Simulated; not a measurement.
# Decaying states in the gap of Rb2NaBF6

Aim: relax a made-up compound, Rb2NaBF6, and see how good a tunnel barrier it would be. It is built by putting B for In, Na for K in the KRb2InF6 structure of space group I4/m, with the volume rescaled by atomic radii. The parent structure comes from the Materials Project.

Main program and level: unnamed code; PBE DFT, plane waves, PAW files, in the first sound run; inputs show where later runs differ.

This is a report of a sequence of runs, with most program output left out.

The structure was built from a prototype and need not be the compound's stable phase.

### 1. The structure

Symmetry: I4/m, No. 87, tetragonal system. Conventional cell: a = 6.204 Å, b = 6.204 Å, c = 8.846 Å, α = 90.00°, β = 90.00°, γ = 90.00°. Nearest to Na lie 6 F at 2.43 to 2.44 Å. Nearest to Rb lie 12 F at 2.89 to 3.37 Å and 4 Na at 3.81 Å and 4 B at 3.81 Å. Nearest to B lie 6 F at 2.00 Å and 8 Rb at 3.81 Å. Nearest to F lie 1 B at 2.00 Å and 1 Na at 2.44 Å and 4 Rb at 2.89 to 3.37 Å. Nearest to F lie 1 B at 2.00 Å and 1 Na at 2.43 Å and 4 Rb at 3.11 Å. It derives from KRb2InF6. B for In, Na for K in the KRb2InF6 structure of space group I4/m. Farther neighbours and most contacts between anions are not listed.

### 2. Cell and atoms at rest

The substituted atoms don't fit the parent's cell, so cell and atoms relax together. A small smearing keeps the run stable in case the gap closes on the way.

Input file input.yaml:

```yaml
crystal:
  lattice:
    - [-3.1020158565, 3.1020158565, 4.4232487871]
    - [3.1020158565, -3.1020158565, 4.4232487871]
    - [3.1020158565, 3.1020158565, -4.4232487871]
  atoms:
    - { symbol: Na, position: [0.5, 0.5, 0.0] }
    - { symbol: Rb, position: [0.75, 0.25, 0.5] }
    - { symbol: Rb, position: [0.25, 0.75, 0.5] }
    - { symbol: B, position: [0.0, 0.0, 0.0] }
    - { symbol: F, position: [0.2631515, 0.1859205, 0.449072] }
    - { symbol: F, position: [0.7368485, 0.8140795, 0.550928] }
    - { symbol: F, position: [0.1859205, 0.7368485, 0.922769] }
    - { symbol: F, position: [0.8140795, 0.2631515, 0.077231] }
    - { symbol: F, position: [0.225712, 0.225712, 0.0] }
    - { symbol: F, position: [0.774288, 0.774288, 0.0] }
kpoints:
  mp_grid: { grid: [6, 6, 6] }
scf:
  occupations: { method: gaussian, width: 0.03 }
hamiltonian:
  xc: pbe
output:
  forces: true
  stress: true
relax:
  f_tol: 0.02
  max_steps: 60
  cell: {}
```

Run with:

```console
dft run input.yaml --threads 2 --pin off --max-ram 4096MiB --backend cpu --events-out ev --progress --plain --runs-dir out
```

Run time: 73 s. Hardware: 2 threads of Arm Neoverse V2, shared host; peak memory 0.57 GiB.

Step by step:

| step | energy less that of the first step (eV) | largest force component (eV/Å) | pressure (GPa) | volume (Å³) |
| --- | --- | --- | --- | --- |
| 1 | 0.0000 | 2.4499 | -11.18 | 170.25 |
| 2 | -3.3451 | 1.1676 | -5.01 | 146.81 |
| 3 | -3.2050 | 2.2111 | 8.47 | 134.73 |
| 4 | -3.7236 | 0.3933 | -1.81 | 142.32 |
| 5 | -3.7926 | 0.0697 | -0.64 | 140.97 |
| 6 | -3.8018 | 0.0323 | -0.22 | 140.22 |
| 7 | -3.8063 | 0.0088 | 0.00 | 139.23 |
| 8 | -3.8067 | 0.0006 | 0.01 | 139.14 |
| 9* | -3.7793 | 0.0028 | -0.52 | 139.14 |
| 10 | -3.7866 | 0.0043 | 0.01 | 137.59 |
| 11* | -3.7821 | 0.0049 | -0.05 | 137.59 |
| 12 | -3.7824 | 0.0003 | -0.01 | 137.50 |
| 13* | -3.7823 | 0.0003 | -0.01 | 137.50 |

Relaxation steps marked * repeat the geometry before them on a plane-wave basis chosen anew for their cell, so energy and pressure can jump there. Relaxation step 3 was tried and not accepted.

The run keeps the 8 symmetry operations that it works with, so distortions that break them were not tested.

| cell as run | before | after | change |
| --- | --- | --- | --- |
| a (Å) | 6.230 | 5.794 | -7.0 % |
| b (Å) | 6.230 | 5.794 | -7.0 % |
| c (Å) | 6.230 | 5.794 | -7.0 % |
| α (°) | 120.27 | 120.00 | -0.2 % |
| β (°) | 120.27 | 120.00 | -0.2 % |
| γ (°) | 89.53 | 89.99 | +0.5 % |
| volume (Å³/atom) | 17.03 | 13.75 | -19.2 % |

The atoms that moved most (Å, as changes of fractional coordinates times the final cell):

| atom | dx | dy | dz | length |
| --- | --- | --- | --- | --- |
| F6 | -0.098 | 0.349 | 0.000 | 0.363 |
| F7 | 0.349 | 0.098 | 0.000 | 0.363 |
| F8 | -0.349 | -0.098 | 0.000 | 0.363 |
| F5 | 0.098 | -0.349 | 0.000 | 0.363 |
| F10 | 0.000 | 0.000 | 0.185 | 0.185 |
| F9 | 0.000 | 0.000 | -0.185 | 0.185 |

This step gave:

| Property | Result |
| --- | --- |
| free energy | -13036.1584 eV |
| Fermi energy | 5.923 eV |
| pressure | -0.007654 GPa |

The largest force component on a free atom ends at 3.3e-4 eV/Å.

### 3. The bulk crystal and its band edges

The energy window and the wavevectors of the next steps follow from the band edges, so these are searched first, off the mesh as well.

Input file input.yaml:

```yaml
crystal:
  lattice:
    - [-2.896571962, 2.896571962, 4.0969343809]
    - [2.896571962, -2.896571962, 4.0969343809]
    - [2.896571962, 2.896571962, -4.0969343809]
  atoms:
    - { symbol: Na, position: [0.5, 0.5, 0.0] }
    - { symbol: Rb, position: [0.75, 0.25, 0.5] }
    - { symbol: Rb, position: [0.25, 0.75, 0.5] }
    - { symbol: B, position: [0.0, 0.0, 0.0] }
    - { symbol: F, position: [0.2029190109, 0.2029190807, 0.4058380916] }
    - { symbol: F, position: [0.7970809891, 0.7970809193, 0.5941619084] }
    - { symbol: F, position: [0.2029190807, 0.7970809891, 1.0000000699] }
    - { symbol: F, position: [0.7970809193, 0.2029190109, -6.99e-08] }
    - { symbol: F, position: [0.2031755162, 0.2031755162, 0.0] }
    - { symbol: F, position: [0.7968244838, 0.7968244838, 0.0] }
kpoints:
  mp_grid: { grid: [6, 6, 6] }
  band_path: { path: [VBM, CBM], npoints: 30 }
scf:
  occupations: { method: fixed }
hamiltonian:
  xc: pbe
output:
  eigenvalues: true
  write_potential: true
  write_density: true
  volumetric_format: npy
```

It took 14 s on 2 threads; peak memory 0.45 GiB.

Numbers from this step:

```yaml
free_energy: -13036.1588 eV
fermi_energy: 2.768 eV
gap_on_the_k_mesh: 6.310 eV
gap_on_path: 6.310 eV, by band count; negative where bands overlap
direct_gap_on_path: 6.310 eV
edge_places_on_path: 0, 0 1/A along the path
```

Levels at VBM (eV): -7.22, -7.22, -7.22, -6.87, -6.87, -6.87, -6.28, -3.98, -3.98, -3.97, -2.00, -1.99, -1.99, -1.26, -1.25, -0.87, -0.87, -0.87, -0.61, -0.61, -0.61, 0.00, 0.00, 0.00, 6.31.

The searched edges give 6.31 eV, as on the mesh.

### 4. Complex bands, plane (001)

This step: PBE DFT, plane waves, PAW files; complex bands by layer matching along the plane's normal.

The same crystal is laid in a cell whose first two vectors span the (001) plane (indices of the standard conventional cell, whose axes can be ordered otherwise than in the bulk input). At fixed energy and wavevector in the plane the solver finds all kz, real and complex. A few wavevectors are listed, (0, 0) and (0.5, 0) in units of the plane's reciprocal vectors; the slowest state needn't be among them.

Input file input.yaml:

```yaml
crystal:
  lattice:
    - [5.793143924, 0.0, 0.0]
    - [0.0, 5.793143924, 0.0]
    - [2.896571962, 2.896571962, 4.096934381]
  atoms:
    - { symbol: Na, position: [0.5, 0.5, 0.0] }
    - { symbol: Rb, position: [0.75, 0.25, 0.5] }
    - { symbol: Rb, position: [0.25, 0.75, 0.5] }
    - { symbol: B, position: [0.0, 0.0, 0.0] }
    - { symbol: F, position: [0.2029190458, 0.2029190458, 0.0] }
    - { symbol: F, position: [0.7970809542, 0.7970809542, 0.0] }
    - { symbol: F, position: [0.7970809542, 0.2029190458, 0.0] }
    - { symbol: F, position: [0.2029190458, 0.7970809542, 0.0] }
    - { symbol: F, position: [0.7968244838, 0.7968244838, 0.4063510324] }
    - { symbol: F, position: [0.2031755162, 0.2031755162, 0.5936489676] }
kpoints:
  mp_grid: { grid: [6, 6, 6] }
scf:
  occupations: { method: fixed }
hamiltonian:
  xc: pbe
output:
  eigenvalues: true
  transmission:
    leads: [[0, 0]]
    kpoints: [[0.0, 0.0], [0.5, 0.0]]
    e_range: [-1.0, 7.31]
    de: 0.21
```

Wall time 64 s (2 threads); peak memory 0.88 GiB; 1.8 min of CPU time.

This step gave:

- level to which the leads are filled: 3.155 eV from the Fermi level
- decay constant at the filling level, zone centre: 0.5173 Å⁻¹
- decay constant at the filling level, slowest listed point: 0.5173 Å⁻¹

K parallel (0, 0); values up to 1.5 1/Å, a degenerate pair printed once or twice; energies at which all values exceed this have no row. Table of Im kz of the slowest decaying states by energy, zero at the highest filled level on the SCF mesh:

| energy (eV) | decay 1 (Å⁻¹) | decay 2 (Å⁻¹) | decay 3 (Å⁻¹) | decay 4 (Å⁻¹) |
| --- | --- | --- | --- | --- |
| -1.00 | 0.481 | 0.520 | 0.571 | 1.10 |
| -0.37 | 0.261 | 0.335 | 0.499 | 0.600 |
| 0.05 | 0.226 | 0.388 | 0.650 | 0.664 |
| 0.26 | 0.425 | 0.460 | 0.683 | 0.733 |
| 0.68 | 0.476 | 0.637 | 0.713 | 0.796 |
| 1.31 | 0.518 | 0.745 | 0.746 | 0.840 |
| 1.94 | 0.534 | 0.767 | 0.794 | 0.863 |
| 2.57 | 0.533 | 0.781 | 0.818 | 0.871 |
| 3.20 | 0.517 | 0.788 | 0.826 | 0.868 |
| 3.62 | 0.499 | 0.790 | 0.825 | 0.862 |
| 4.25 | 0.459 | 0.788 | 0.815 | 0.840 |
| 4.88 | 0.401 | 0.781 | 0.786 | 0.795 |
| 5.51 | 0.314 | 0.727 | 0.766 | 0.767 |
| 5.93 | 0.223 | 0.685 | 0.742 | 0.754 |
| 6.56 | 0.619 | 0.695 | 0.715 | 0.727 |
| 7.19 | 0.546 | 0.636 | 0.654 | 0.686 |

K parallel (0.5, 0); values up to 1.5 1/Å, a degenerate pair printed once or twice; energies at which all values exceed this have no row. Table of Im kz of the slowest decaying states by energy, zero at the highest filled level on the SCF mesh:

| energy (eV) | decay 1 (Å⁻¹) | decay 2 (Å⁻¹) | decay 3 (Å⁻¹) | decay 4 (Å⁻¹) |
| --- | --- | --- | --- | --- |
| -1.00 | 0.368 | 0.503 | 0.614 | 0.891 |
| -0.58 | 0.244 | 0.433 | 0.510 | 0.553 |
| -0.37 | 0.413 | 0.490 | 0.529 | 0.644 |
| 0.05 | 0.436 | 0.612 | 0.630 | 0.652 |
| 0.26 | 0.527 | 0.667 | 0.741 | 0.791 |
| 0.68 | 0.616 | 0.725 | 0.845 | 0.881 |
| 0.89 | 0.645 | 0.744 | 0.886 | 0.902 |
| 1.31 | 0.687 | 0.779 | 0.934 | 0.939 |
| 1.52 | 0.702 | 0.796 | 0.950 | 0.953 |
| 1.94 | 0.724 | 0.831 | 0.975 | 0.976 |
| 2.36 | 0.738 | 0.869 | 0.994 | 0.995 |
| 2.57 | 0.742 | 0.891 | 1.00 | 1.00 |
| 2.99 | 0.748 | 0.937 | 1.02 | 1.02 |
| 3.20 | 0.749 | 0.962 | 1.01 | 1.03 |
| 3.62 | 0.749 | 0.997 | 1.01 | 1.05 |
| 3.83 | 0.747 | 0.975 | 0.992 | 1.05 |
| 4.25 | 0.741 | 0.884 | 0.982 | 1.07 |
| 4.67 | 0.732 | 0.821 | 0.969 | 1.06 |
| 4.88 | 0.726 | 0.794 | 0.962 | 1.06 |
| 5.30 | 0.712 | 0.744 | 0.946 | 1.06 |
| 5.51 | 0.704 | 0.720 | 0.937 | 1.06 |
| 5.93 | 0.672 | 0.686 | 0.917 | 1.07 |
| 6.14 | 0.646 | 0.676 | 0.906 | 1.07 |
| 6.56 | 0.592 | 0.654 | 0.882 | 1.04 |
| 6.77 | 0.560 | 0.643 | 0.868 | 0.991 |
| 7.19 | 0.481 | 0.624 | 0.839 | 0.891 |

At the listed wavevectors the last open channel is at -0.16 eV and the next at +6.35 eV on the grid. At +3.20 eV, the grid energy nearest the filling level (the middle of the gap on the SCF mesh), the slowest state at the listed wavevectors decays with κ = 0.517 Å⁻¹, its amplitude falling by e over 1.9 Å. Through 1 nm of this crystal that state's transmission falls by exp(−2 × 0.517 Å⁻¹ × 10 Å) = 3.2e-5.

### 5. Decay over the two-dimensional zone

The listed points could miss the slowest state, so one energy near mid-gap is solved on a mesh of 8×8.

Changes to input.yaml since step 4:

```diff
@@ -24,6 +24,2 @@
   eigenvalues: true
-  transmission:
-    leads: [[0, 0]]
-    kpoints: [[0.0, 0.0], [0.5, 0.0]]
-    e_range: [-1.0, 7.31]
-    de: 0.21
+  transmission: { leads: [[0, 0]], kmesh: [8, 8], e_range: [3.16, 3.17], de: 0.05 }
```

Elapsed: 45 s, on 2 threads; peak memory 0.97 GiB.

Numbers from this step:

| Quantity | Value |
| --- | --- |
| least decay constant on the mesh | 0.5187 Å⁻¹ |

Slowest decay constant (1/Å; 0 where a channel is open) over k1 and k2. At 3.1600 eV from the Fermi level.

Values, 8 rows by 8 columns:
```
0.796 0.790 0.776 0.760 0.753 0.760 0.776 0.790
0.775 0.776 0.718 0.650 0.627 0.650 0.718 0.776
0.756 0.760 0.650 0.569 0.544 0.569 0.650 0.760
0.749 0.753 0.627 0.544 0.519 0.544 0.627 0.753
0.756 0.760 0.650 0.569 0.544 0.569 0.650 0.760
0.775 0.776 0.718 0.650 0.627 0.650 0.718 0.776
0.796 0.790 0.776 0.760 0.753 0.760 0.776 0.790
0.805 0.796 0.775 0.756 0.749 0.756 0.775 0.796
```
Columns: k1 (b1) from -0.5 to 0.375; rows upwards: k2 (b2) from -0.5 to 0.375.

The least value on the mesh is 0.519 Å⁻¹ at +3.16 eV. At that energy the listed points give about 0.519 Å⁻¹ by interpolation, so the mesh holds no clearly slower state.

### 6. Decaying states in the gap, plane (110)

The same for the (110) plane, at (0, 0) and (0.5, 0), to see how the decay depends on direction.

Input file input.yaml:

```yaml
crystal:
  lattice:
    - [5.793542058, 0.0, 0.0]
    - [0.000796242, 5.793542004, 0.0]
    - [2.896372908, -2.896771002, 4.096371353]
  atoms:
    - { symbol: Na, position: [0.5, 0.5, 0.0] }
    - { symbol: Rb, position: [0.25, 0.25, 0.5] }
    - { symbol: Rb, position: [0.75, 0.75, 0.5] }
    - { symbol: B, position: [0.0, 0.0, 0.0] }
    - { symbol: F, position: [0.7970809542, 0.2029190458, 0.4058380916] }
    - { symbol: F, position: [0.2029190458, 0.7970809542, 0.5941619084] }
    - { symbol: F, position: [0.2029190458, 0.7970809542, 0.0] }
    - { symbol: F, position: [0.7970809542, 0.2029190458, 0.0] }
    - { symbol: F, position: [0.2031755162, 0.2031755162, 0.0] }
    - { symbol: F, position: [0.7968244838, 0.7968244838, 0.0] }
kpoints:
  mp_grid: { grid: [6, 6, 6] }
scf:
  occupations: { method: fixed }
hamiltonian:
  xc: pbe
output:
  eigenvalues: true
  transmission:
    leads: [[0, 0]]
    kpoints: [[0.0, 0.0], [0.5, 0.0]]
    e_range: [-1.0, 7.31]
    de: 0.14
```

The job ended after 90 s (2 threads; peak memory 0.96 GiB; 2.5 min of CPU time).

This step gave:

* decay constant at the filling level, zone centre: 0.5174 Å⁻¹
* decay constant at the filling level, slowest listed point: 0.5175 Å⁻¹

K parallel (0, 0); values up to 1.5 1/Å, a degenerate pair printed once or twice; energies at which all values exceed this have no row. Im kz of the slowest decaying states against energy, zero at the highest filled level on the SCF mesh:

| energy (eV) | decay 1 (Å⁻¹) | decay 2 (Å⁻¹) | decay 3 (Å⁻¹) | decay 4 (Å⁻¹) |
| --- | --- | --- | --- | --- |
| -1.000 | 0.483 | 0.519 | 0.522 | 0.569 |
| -0.440 | 0.226 | 0.390 | 0.391 | 0.443 |
| -0.020 | 0.210 | 0.373 | 0.656 | 0.657 |
| 0.540 | 0.462 | 0.593 | 0.595 | 0.705 |
| 0.960 | 0.499 | 0.696 | 0.697 | 0.730 |
| 1.520 | 0.526 | 0.755 | 0.764 | 0.765 |
| 1.940 | 0.535 | 0.768 | 0.793 | 0.794 |
| 2.500 | 0.534 | 0.780 | 0.816 | 0.816 |
| 3.060 | 0.522 | 0.788 | 0.825 | 0.826 |
| 3.480 | 0.506 | 0.790 | 0.826 | 0.826 |
| 4.040 | 0.474 | 0.790 | 0.820 | 0.820 |
| 4.460 | 0.442 | 0.787 | 0.810 | 0.810 |
| 5.020 | 0.385 | 0.773 | 0.780 | 0.790 |
| 5.440 | 0.326 | 0.733 | 0.770 | 0.770 |
| 6.000 | 0.202 | 0.678 | 0.737 | 0.737 |
| 6.560 | 0.619 | 0.695 | 0.695 | 0.714 |
| 6.980 | 0.571 | 0.657 | 0.657 | 0.676 |

K parallel (0.5, 0); values up to 1.5 1/Å, a degenerate pair printed once or twice; energies at which all values exceed this have no row. Im kz of the slowest decaying states against energy, zero at the highest filled level on the SCF mesh:

| energy (eV) | decay 1 (Å⁻¹) | decay 2 (Å⁻¹) | decay 3 (Å⁻¹) | decay 4 (Å⁻¹) |
| --- | --- | --- | --- | --- |
| -1.000 | 0.404 | 0.509 | 0.614 | 0.890 |
| -0.440 | 0.367 | 0.513 | 0.517 | 0.610 |
| -0.020 | 0.377 | 0.542 | 0.571 | 0.585 |
| 0.540 | 0.593 | 0.708 | 0.816 | 0.865 |
| 0.960 | 0.654 | 0.750 | 0.901 | 0.910 |
| 1.520 | 0.702 | 0.796 | 0.949 | 0.953 |
| 1.940 | 0.724 | 0.831 | 0.975 | 0.976 |
| 2.500 | 0.742 | 0.883 | 0.998 | 1.000 |
| 3.060 | 0.749 | 0.944 | 1.02 | 1.02 |
| 3.480 | 0.750 | 0.994 | 1.00 | 1.06 |
| 4.040 | 0.745 | 0.925 | 0.987 | 1.10 |
| 4.460 | 0.738 | 0.852 | 0.975 | 1.06 |
| 5.020 | 0.723 | 0.778 | 0.957 | 1.06 |
| 5.440 | 0.708 | 0.729 | 0.940 | 1.06 |
| 6.000 | 0.664 | 0.684 | 0.913 | 1.07 |
| 6.560 | 0.592 | 0.656 | 0.882 | 1.04 |
| 6.980 | 0.525 | 0.635 | 0.854 | 0.940 |

At the listed wavevectors the last open channel is at -0.02 eV and the next at +6.42 eV on the grid. At +3.20 eV, the grid energy nearest the filling level (the middle of the gap on the SCF mesh), the slowest state at the listed wavevectors decays with κ = 0.517 Å⁻¹, its amplitude falling by e over 1.9 Å; the first such run, plane (001), gave 0.517 Å⁻¹.

### 7. Results

```
band gap                                         : 6.31 eV
least decay constant at mid-gap, normal to (001) : 0.517 Å⁻¹
least decay constant at mid-gap, normal to (110) : 0.517 Å⁻¹
least decay constant on a mesh, normal to (001)  : 0.519 Å⁻¹
```

In words: With PBE, the slowest decay at the wavevectors tried is κ = 0.517 Å⁻¹, normal to (001). Through such a film the transmission near mid-gap falls as exp(−2κd), a factor of ten every 2.2 Å. The directions tried decay at nearly the same rate. A free electron under a barrier of half the gap would need a mass of 0.32 mₑ to decay at this rate. The compound is made up by substitution; its stability against other phases and against distortions of the cell's symmetry was not tested. A semilocal functional narrows gaps, so real decay constants are likely larger.

[Logs are printed without paths, hosts, clocks, repeated set-up lines and the standing remarks that a program may print on its own settings, such as how far it seeks lower states.]

[Hosts, paths, dates, database ids (printed as entryN), source tags and the programs' standing remarks are cut or masked in the printed files.]

[New means built here by substitution; the compound itself may be known and measured.]
